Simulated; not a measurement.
# Cl-SiSi-Cl chair bilayer (AA) in a perpendicular field, part 3 of 4

What dipole does a perpendicular field induce in the Cl-SiSi-Cl chair bilayer (AA), and does the gap follow? A positive field points along +c.

Plane-wave DFT, PBE-D3(BJ), built-in PAW (the session's first sound run).

So far, gap along the path (eV): step 3 (atoms held, field 0, start network) 1.21; step 4 (field 0.1 V/Å) 1.04; step 5 (field -0.1 V/Å) 1.04; step 6 (field 0.5 V/Å) 0.224; step 7 (field -0.3 V/Å) 0.618.

## 9. Same geometry, cutoff 420 eV, functional LDA

This step: plane-wave DFT, LDA, built-in PAW.

The geometry is kept and the functional is LDA; other changes against the main runs: SCF threshold 1.0e-10 → 1.0e-09 eV, k-mesh 18×18×1 → 6×6×1 and no dispersion term, which doesn't act on the electrons.

Contents of input.yaml:

```yaml
crystal:
  lattice:
    - [3.8946794057, 0.0, 0.0]
    - [-1.9473397029, 3.372891305, 0.0]
    - [0.0, 0.0, 30.6731375821]
  atoms:
    - { symbol: Cl, position: [0.6666666667, 0.3333333333, 0.2934163476] }
    - { symbol: Si, position: [0.6666666667, 0.3333333333, 0.3610547396] }
    - { symbol: Si, position: [0.3333333333, 0.6666666667, 0.3848827255] }
    - { symbol: Cl, position: [0.3333333333, 0.6666666667, 0.4525094835] }
    - { symbol: Cl, position: [0.6666666667, 0.3333333333, 0.5474905165] }
    - { symbol: Si, position: [0.6666666667, 0.3333333333, 0.6151172745] }
    - { symbol: Si, position: [0.3333333333, 0.6666666667, 0.6389452604] }
    - { symbol: Cl, position: [0.3333333333, 0.6666666667, 0.7065836524] }
kpoints:
  mp_grid: { grid: [6, 6, 1] }
hamiltonian:
  xc: lda
scf:
  occupations: { method: fermi_dirac, width: 0.05 }
  convergence: { dr2_threshold: 1.0e-09 }
efield:
  axis: 3
  dipole_correction: true
  ramp_position: 0.9583
  ramp_width: 0.0835
  amplitude: 0.1
output:
  write_potential: true
  write_density: true
  volumetric_format: npy
```

Run with:

```console
dft run input.yaml --threads 4 --pin off --max-ram 6144MiB --backend cpu --events-out ev --progress --plain --runs-dir out
```

Numbers of over 12 decimals in the logs are rounded to 6 here.

What it wrote:

```text
[...]
Crystal: 8 atoms, lattice volume = 402.932 Å³
Basis set: ecut = 420 eV, 7951 PW (Γ)
Bands: 30, of which v1, the nominal top of the filled ones, is band 22 counted from 1 (21 counted from 0)
Symmetry: 6 space group operations
k-points: 7 of 36 (time reversal used)
[...]
SCF iter   1: F=—  HF=-6616.467374 eV  |F-HF|=—  |Δ(HF+E_count)|=         —  Δρ=2.64e-2  dr2=2.46e0  ethr=3.10e-3  p=0.103 e·Å  D=4.63e-2 V/Å  ΔV_dip=-1.42 eV  dr2_dipole=1.56e-3  V_vac-E_F(+/−)=6.86/5.55 eV  ⟨swp⟩=9.1  Hψ=1314  notcnv=0  defer=2
[...]
SCF iter  11: F=-6615.722138 eV  HF=-6615.722138 eV  |F-HF|=2.46e-11  |Δ(HF+E_count)|=  2.31e-10  Δρ=1.62e-7  dr2=1.51e-10  ethr=2.27e-12  p=0.082 e·Å  D=3.70e-2 V/Å  ΔV_dip=-1.13 eV  dr2_dipole=1.73e-12  V_vac-E_F(+/−)=6.13/4.53 eV  ⟨swp⟩=11.9  Hψ=705  notcnv=0
SCF 1 converged in 11 iterations: F = -6615.722138 eV  dr2 = 1.51e-10
[...]
SCF converged after 11 iterations
Free energy (F): -6615.722138 eV
[...]
Internal energy: -6615.722126 eV  (E = F + TS)
E sigma→0 (E₀):  -6615.722132 eV
Entropy (-TS):   -0.000012 eV (-0.002 meV/atom)
Fermi energy:    -0.918891 eV
Dipole field:    D = 0.036962 V/Å  (p = 0.082304 e·Å, saw-weighted, corrected)
Work function:   not extracted (applied field tilts the vacuum); planar V_es + V_field profile in the machine report
[...]
--- Band table (eV; the first three rows and the last of 7) ---
  k-point 0: bands = [... 18 lower, -1.5891, -1.5891, -1.3755, -1.3755, -0.4974, -0.2482, 1.5329, 1.8744, ... 4 higher]
  k-point 1: bands = [... 18 lower, -2.8695, -2.6552, -1.9370, -1.7209, 0.1574, 0.4250, 1.3268, 1.5813, ... 4 higher]
  k-point 2: bands = [... 18 lower, -4.0137, -3.8246, -2.3799, -2.1568, 0.1264, 0.3391, 1.3386, 1.5488, ... 4 higher]
  k-point 6: bands = [... 18 lower, -4.1416, -4.1043, -3.6581, -3.3912, 2.1911, 2.1922, 2.4902, 2.5205, ... 4 higher]
```

It took 6 s on 4 threads of Intel Xeon Platinum 8259CL at 2.50GHz (Skylake/Cascade Lake), shared host; peak memory 0.64 GiB.

This step gave:

```yaml
dipole_along_the_normal: 0.08230 e·Å
```

The dipole is 0.0823 e·Å.

## 10. Same geometry, cutoff 420 eV, functional LDA (run 2)

The same run in the opposite field.

input.yaml, as its differences from that of step 9:

```diff
@@ -26,3 +26,3 @@
   ramp_width: 0.0835
-  amplitude: 0.1
+  amplitude: -0.1
 output:
```

What it wrote:

```text
[...]
Crystal: 8 atoms, lattice volume = 402.932 Å³
Basis set: ecut = 420 eV, 7951 PW (Γ)
Bands: 30, of which v1, the nominal top of the filled ones, is band 22 counted from 1 (21 counted from 0)
Symmetry: 6 space group operations
k-points: 7 of 36 (time reversal used)
[...]
k-point 0: bands = [... 18 lower, -1.5889, -1.5889, -1.3753, -1.3753, -0.4972, -0.2480, 1.5331, 1.8746, ... 4 higher]
  k-point 1: bands = [... 18 lower, -2.8693, -2.6550, -1.9368, -1.7207, 0.1576, 0.4252, 1.3270, 1.5815, ... 4 higher]
  k-point 2: bands = [... 18 lower, -4.0135, -3.8244, -2.3797, -2.1566, 0.1266, 0.3393, 1.3388, 1.5490, ... 4 higher]
  k-point 6: bands = [... 18 lower, -4.1414, -4.1041, -3.6579, -3.3910, 2.1913, 2.1924, 2.4904, 2.5207, ... 4 higher]
[key lines of the parts left out:]
SCF converged after 11 iterations
Free energy (F): -6615.722138 eV
Fermi energy:    -0.918698 eV
Dipole field:    D = -0.036962 V/Å  (p = -0.082305 e·Å, saw-weighted, corrected)
```

Wall time 6.5 s (4 threads); peak memory 0.64 GiB.

The dipole is -0.0823 e·Å.

## 11. Response at this level

This step: plane-wave DFT, LDA, built-in PAW; response to a field along the normal, atoms held.

The two signs of the field give the slope at this level.

This step gave:

```
equivalent conductor thickness p/(ε₀AE) : 11.34 Å
```

The induced dipole is that of a conductor 11.34 Å thick.

## 12. Same geometry, cutoff 420 eV, functional PBE

This step: plane-wave DFT, PBE, built-in PAW.

The geometry is kept and the functional is PBE; other changes against the main runs: SCF threshold 1.0e-10 → 1.0e-09 eV, k-mesh 18×18×1 → 6×6×1 and no dispersion term, which doesn't act on the electrons.

input.yaml, as its differences from that of step 10:

```diff
@@ -17,3 +17,3 @@
 hamiltonian:
-  xc: lda
+  xc: pbe
 scf:
@@ -26,3 +26,3 @@
   ramp_width: 0.0835
-  amplitude: -0.1
+  amplitude: 0.1
 output:
```

What it wrote:

```text
[...]
Crystal: 8 atoms, lattice volume = 402.932 Å³
Basis set: ecut = 420 eV, 7951 PW (Γ)
Bands: 30, of which v1, the nominal top of the filled ones, is band 22 counted from 1 (21 counted from 0)
Symmetry: 6 space group operations
k-points: 7 of 36 (time reversal used)
[...]
k-point 0: bands = [... 18 lower, -1.4373, -1.4373, -1.2176, -1.2176, -0.1749, 0.0743, 1.8645, 2.0837, ... 4 higher]
  k-point 1: bands = [... 18 lower, -2.6994, -2.4794, -1.7846, -1.5628, 0.4580, 0.7215, 1.5984, 1.8546, ... 4 higher]
  k-point 2: bands = [... 18 lower, -3.8315, -3.6314, -2.2265, -1.9986, 0.4093, 0.6281, 1.6317, 1.8492, ... 4 higher]
  k-point 6: bands = [... 18 lower, -3.9516, -3.9084, -3.4729, -3.2070, 2.4818, 2.4915, 2.7825, 2.8049, ... 4 higher]
[key lines of the parts left out:]
SCF converged after 11 iterations
Free energy (F): -6866.581896 eV
Fermi energy:    -0.678734 eV
Dipole field:    D = 0.036662 V/Å  (p = 0.081637 e·Å, saw-weighted, corrected)
```

Elapsed: 6 s, on 4 threads; peak memory 0.66 GiB; 20 s of CPU time.

The dipole is 0.0816 e·Å.

## 13. Same geometry, cutoff 420 eV, functional PBE (run 2)

The same run in the opposite field.

input.yaml, as its differences from that of step 12:

```diff
@@ -26,3 +26,3 @@
   ramp_width: 0.0835
-  amplitude: 0.1
+  amplitude: -0.1
 output:
```

What it wrote:

```text
[...]
Crystal: 8 atoms, lattice volume = 402.932 Å³
Basis set: ecut = 420 eV, 7951 PW (Γ)
Bands: 30, of which v1, the nominal top of the filled ones, is band 22 counted from 1 (21 counted from 0)
Symmetry: 6 space group operations
k-points: 7 of 36 (time reversal used)
[...]
k-point 0: bands = [... 18 lower, -1.4371, -1.4371, -1.2174, -1.2174, -0.1747, 0.0745, 1.8647, 2.0839, ... 4 higher]
  k-point 1: bands = [... 18 lower, -2.6992, -2.4792, -1.7844, -1.5626, 0.4581, 0.7217, 1.5986, 1.8548, ... 4 higher]
  k-point 2: bands = [... 18 lower, -3.8313, -3.6312, -2.2264, -1.9984, 0.4095, 0.6283, 1.6319, 1.8494, ... 4 higher]
  k-point 6: bands = [... 18 lower, -3.9514, -3.9082, -3.4727, -3.2068, 2.4820, 2.4917, 2.7827, 2.8051, ... 4 higher]
[key lines of the parts left out:]
SCF converged after 11 iterations
Free energy (F): -6866.581896 eV
Fermi energy:    -0.678539 eV
Dipole field:    D = -0.036663 V/Å  (p = -0.081638 e·Å, saw-weighted, corrected)
```

It took 5.9 s on 4 threads; peak memory 0.66 GiB.

The dipole is -0.0816 e·Å.

## 14. Response at this level

This step: plane-wave DFT, PBE, built-in PAW; response to a field along the normal, atoms held.

The induced dipole is that of a conductor 11.25 Å thick.

## 15. Same geometry, cutoff 500 eV, functional r2SCAN

This step: plane-wave DFT, r2SCAN, built-in PAW.

The geometry is kept and the functional is r2SCAN; other changes against the main runs: SCF threshold 1.0e-10 → 1.0e-09 eV, cutoff 420 → 500, k-mesh 18×18×1 → 6×6×1 and no dispersion term, which doesn't act on the electrons.

input.yaml, as its differences from that of step 13:

```diff
@@ -17,3 +17,3 @@
 hamiltonian:
-  xc: pbe
+  xc: r2scan
 scf:
@@ -26,3 +26,3 @@
   ramp_width: 0.0835
-  amplitude: -0.1
+  amplitude: 0.1
 output:
```

What it wrote:

```text
[...]
Crystal: 8 atoms, lattice volume = 402.932 Å³
Basis set: ecut = 500 eV, 10197 PW (Γ), exchange–correlation on 120×120×900 points (64 copies of the dense FFT grid, shifted against one another)
Bands: 30, of which v1, the nominal top of the filled ones, is band 22 counted from 1 (21 counted from 0)
Symmetry: 6 space group operations
k-points: 7 of 36 (time reversal used)
[...]
k-point 0: bands = [... 18 lower, -1.6499, -1.6499, -1.4219, -1.4219, -0.1333, 0.1245, 2.1361, 2.1361, ... 4 higher]
  k-point 1: bands = [... 18 lower, -2.9588, -2.7307, -2.0211, -1.7911, 0.5047, 0.7710, 1.7316, 1.9934, ... 4 higher]
  k-point 2: bands = [... 18 lower, -4.2144, -3.9688, -2.4952, -2.2593, 0.4373, 0.6647, 1.8021, 2.0275, ... 4 higher]
  k-point 6: bands = [... 18 lower, -4.3235, -4.2772, -3.8095, -3.5368, 2.6878, 2.6927, 2.9905, 3.0172, ... 4 higher]
[key lines of the parts left out:]
SCF converged after 10 iterations
Free energy (F): -6896.596263 eV
Fermi energy:    -0.760169 eV
Dipole field:    D = 0.036114 V/Å  (p = 0.080417 e·Å, saw-weighted, corrected)
```

Elapsed: 15 s, on 4 threads; peak memory 1.3 GiB.

The dipole is 0.0804 e·Å.

## 16. Same geometry, cutoff 500 eV, functional r2SCAN (run 2)

The same run in the opposite field.

input.yaml, as its differences from that of step 15:

```diff
@@ -26,3 +26,3 @@
   ramp_width: 0.0835
-  amplitude: 0.1
+  amplitude: -0.1
 output:
```

What it wrote:

```text
[...]
Crystal: 8 atoms, lattice volume = 402.932 Å³
Basis set: ecut = 500 eV, 10197 PW (Γ), exchange–correlation on 120×120×900 points (64 copies of the dense FFT grid, shifted against one another)
Bands: 30, of which v1, the nominal top of the filled ones, is band 22 counted from 1 (21 counted from 0)
Symmetry: 6 space group operations
k-points: 7 of 36 (time reversal used)
[...]
k-point 0: bands = [... 18 lower, -1.6497, -1.6497, -1.4217, -1.4217, -0.1331, 0.1247, 2.1363, 2.1363, ... 4 higher]
  k-point 1: bands = [... 18 lower, -2.9586, -2.7305, -2.0209, -1.7909, 0.5049, 0.7712, 1.7318, 1.9936, ... 4 higher]
  k-point 2: bands = [... 18 lower, -4.2142, -3.9686, -2.4950, -2.2591, 0.4375, 0.6649, 1.8023, 2.0277, ... 4 higher]
  k-point 6: bands = [... 18 lower, -4.3233, -4.2770, -3.8093, -3.5366, 2.6880, 2.6929, 2.9907, 3.0174, ... 4 higher]
[key lines of the parts left out:]
SCF converged after 10 iterations
Free energy (F): -6896.596263 eV
Fermi energy:    -0.759971 eV
Dipole field:    D = -0.036115 V/Å  (p = -0.080418 e·Å, saw-weighted, corrected)
```

It took 15 s on 4 threads; peak memory 1.3 GiB.

The dipole is -0.0804 e·Å.

## 17. Response at this level

This step: plane-wave DFT, r2SCAN, built-in PAW; response to a field along the normal, atoms held.

The induced dipole is that of a conductor 11.08 Å thick.

## 18. Same geometry, cutoff 420 eV, functional HSE06

This step: plane-wave DFT, HSE06, built-in PAW.

The geometry is kept and the functional is HSE06; other changes against the main runs: SCF threshold 1.0e-10 → 1.0e-09 eV, k-mesh 18×18×1 → 6×6×1 and no dispersion term, which doesn't act on the electrons.

input.yaml, as its differences from that of step 16:

```diff
@@ -17,3 +17,3 @@
 hamiltonian:
-  xc: r2scan
+  xc: hse06
 scf:
@@ -26,3 +26,3 @@
   ramp_width: 0.0835
-  amplitude: -0.1
+  amplitude: 0.1
 output:
```

What it wrote:

```text
[...]
Crystal: 8 atoms, lattice volume = 402.932 Å³
Basis set: ecut = 420 eV, 7951 PW (Γ)
Bands: 30, of which v1, the nominal top of the filled ones, is band 22 counted from 1 (21 counted from 0)
Symmetry: 6 space group operations
k-points: 7 of 36 (time reversal used)
[...]
k-point 1: bands = [... 18 lower, -3.4077, -3.1755, -2.4003, -2.1667, 0.7510, 1.0210, 1.9421, 2.2157, ... 1 higher]
  k-point 2: bands = [... 18 lower, -4.7854, -4.5308, -2.9119, -2.6728, 0.6194, 0.8503, 2.0671, 2.2975, ... 1 higher]
  k-point 6: bands = [... 18 lower, -4.9137, -4.8732, -4.3354, -4.0595, 2.9768, 2.9854, 3.2937, 3.3187, ... 1 higher]
  guard bands above this table: 3 of the run's 30 bands. The solve was not asked for them (output.publish_guard_bands: true or output.eigenvalues: true publishes all)
[key lines of the parts left out:]
Free energy (F): -6871.251130 eV
Fermi energy:    -0.829963 eV
Dipole field:    D = 0.035920 V/Å  (p = 0.079984 e·Å, saw-weighted, corrected)
```

It took 2.4 min on 4 threads; peak memory 4.9 GiB.

The dipole is 0.0800 e·Å.

## 19. Same geometry, cutoff 420 eV, functional HSE06 (run 2)

The same run in the opposite field.

input.yaml, as its differences from that of step 18:

```diff
@@ -26,3 +26,3 @@
   ramp_width: 0.0835
-  amplitude: 0.1
+  amplitude: -0.1
 output:
```

What it wrote:

```text
[...]
Crystal: 8 atoms, lattice volume = 402.932 Å³
Basis set: ecut = 420 eV, 7951 PW (Γ)
Bands: 30, of which v1, the nominal top of the filled ones, is band 22 counted from 1 (21 counted from 0)
Symmetry: 6 space group operations
k-points: 7 of 36 (time reversal used)
[...]
--- Band table (eV; the first three rows and the last of 7) ---
  k-point 0: bands = [... 18 lower, -2.0157, -2.0157, -1.7838, -1.7838, 0.0898, 0.3494, 2.3445, 2.4143, ... 1 higher]
  k-point 1: bands = [... 18 lower, -3.4075, -3.1753, -2.4001, -2.1665, 0.7512, 1.0212, 1.9423, 2.2159, ... 1 higher]
  k-point 2: bands = [... 18 lower, -4.7852, -4.5306, -2.9117, -2.6726, 0.6196, 0.8505, 2.0673, 2.2977, ... 1 higher]
  k-point 6: bands = [... 18 lower, -4.9135, -4.8730, -4.3352, -4.0593, 2.9770, 2.9856, 3.2939, 3.3189, ... 1 higher]
[...]
[key lines of the parts left out:]
Free energy (F): -6871.251130 eV
Fermi energy:    -0.829764 eV
Dipole field:    D = -0.035917 V/Å  (p = -0.079978 e·Å, saw-weighted, corrected)
```

It took 2.4 min on 4 threads; peak memory 4.9 GiB; 8.2 min of CPU time.

The dipole is -0.0800 e·Å.

## 20. The series together

Times are for 4 threads of Intel Xeon Platinum 8259CL at 2.50GHz (Skylake/Cascade Lake), shared host. Results by setting:

```csv
no.,functional,field,dipole along the normal (e·Å),time,memory (GiB)
1,lda,0.1 V/Å,0.08230,6 s,0.64
2,lda,-0.1 V/Å,-0.08231,6.5 s,0.64
3,pbe,0.1 V/Å,0.08164,6 s,0.66
4,pbe,-0.1 V/Å,-0.08164,5.9 s,0.66
5,r2scan,0.1 V/Å,0.08042,15 s,1.3
6,r2scan,-0.1 V/Å,-0.08042,15 s,1.3
7,hse06,0.1 V/Å,0.07998,2.4 min,4.9
8,hse06,-0.1 V/Å,-0.07998,2.4 min,4.9
```

## 21. Response at this level

This step: plane-wave DFT, HSE06, built-in PAW; response to a field along the normal, atoms held.

The induced dipole is that of a conductor 11.02 Å thick.

(Part 3 of 4 ends here.)

[Logs are printed without paths, hosts, clocks, repeated set-up lines and the standing remarks that a program may print on its own settings, such as how far it seeks lower states.]

[Hosts, paths, dates, database ids (printed as entryN), source tags and the programs' standing remarks are cut or masked in the printed files.]

[Maps of the electrostatic potential energy from the program leave out the sawtooth potential of an applied field or a dipole correction, so their vacuum need not be flat; planar profiles and work functions include it.]
